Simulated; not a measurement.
## C: polytypes and their gaps

Polytypes differ only in how the bilayers stack. How do gap and energy follow the share h of hexagonal layers?

Calculated with an electronic-structure code, r2SCAN, PAW files of the set soft_1, cutoff 600 eV, Fermi–Dirac smearing 0.02 eV, k-mesh 16×16×16, no spin polarisation, no spin-orbit coupling in one row; meshes follow the cell at fixed spacing.

| polytype | h | atoms | space group | in-plane a (Å) | gap (eV) | lowest empty level | energy above the first row (meV a formula unit) |
| --- | --- | --- | --- | --- | --- | --- | --- |
| 3C | 0 | 2 | Fd-3m | 2.5174 | 4.365 | off Γ, indirect | 0.0 |
| 6H | 0.3333 | 12 | P6_3/mmc | 2.5122 | 4.661 | off Γ, indirect | 6.8 |
| 15R | 0.4 | 10 | R-3m | 2.5113 | 4.719 | off Γ, indirect | 8.3 |
| 4H | 0.5 | 8 | P6_3/mmc | 2.5098 | 4.798 | off Γ, indirect | 10.5 |
| 9R | 0.6667 | 6 | R-3m | 2.5076 | 4.722 | off Γ, indirect | 16.4 |
| 2H | 1 | 4 | P6_3/mmc | 2.5031 | 3.601 | off Γ, indirect | 27.5 |

**Question.** Estimate the gap at h = 0.25, a row left out above.

The gap is fitted as a line in h, over h = 0, 0.3333, 0.4 and 0.5. Rows of larger h or with the lowest empty level of another kind are set aside; among the rest its place may still shift.

A straight line through the 4 rows: the means are 0.3083 for h and 4.6357 for the gap, Σ(Δx)² = 0.1408 and ΣΔxΔy = 0.1228, so the slope is 0.1228/0.1408 = 0.8723 and the intercept 4.6357 − (0.8723)(0.3083) = 4.3668.

The line gives 4.585 eV. The run itself gives 4.631 eV, so the estimate misses by 0.046 eV, more than the largest misfit of the fitted rows (0.005 eV).

With the withheld row included, the lowest energy is at h = 0, and all rows lie within 27.5 meV a formula unit; the meshes differ from cell to cell, so differences of a meV or two aren't resolved. Semilocal functionals give gaps that are too small, and the error differs from valley to valley, so the order of close valleys can be wrong too.

Wall times in the study that this comes from, which may hold more runs than are used here (cell relaxation and bands, r2SCAN, C, cutoff 600 eV), on shared hosts:

| atoms | k-mesh | hardware | wall time |
| --- | --- | --- | --- |
| 2 | 16×16×16 | 4 threads of Arm Neoverse V2 | 4 s |
| 16 | 15×15×2 | 4 threads of Arm Neoverse V1 | 45 s |
| 12 | 15×15×3 | 4 threads of Arm Neoverse N1 | 62 s |
| 10 | 15×15×15 | 4 threads of Arm Neoverse N1 | 5 min |
| 8 | 15×15×4 | 4 threads of Arm Neoverse N1 | 46 s |
| 6 | 15×15×15 | 4 threads of Arm Neoverse V2 | 42 s |
| 4 | 15×15×8 | 4 threads of Arm Neoverse N1 | 22 s |
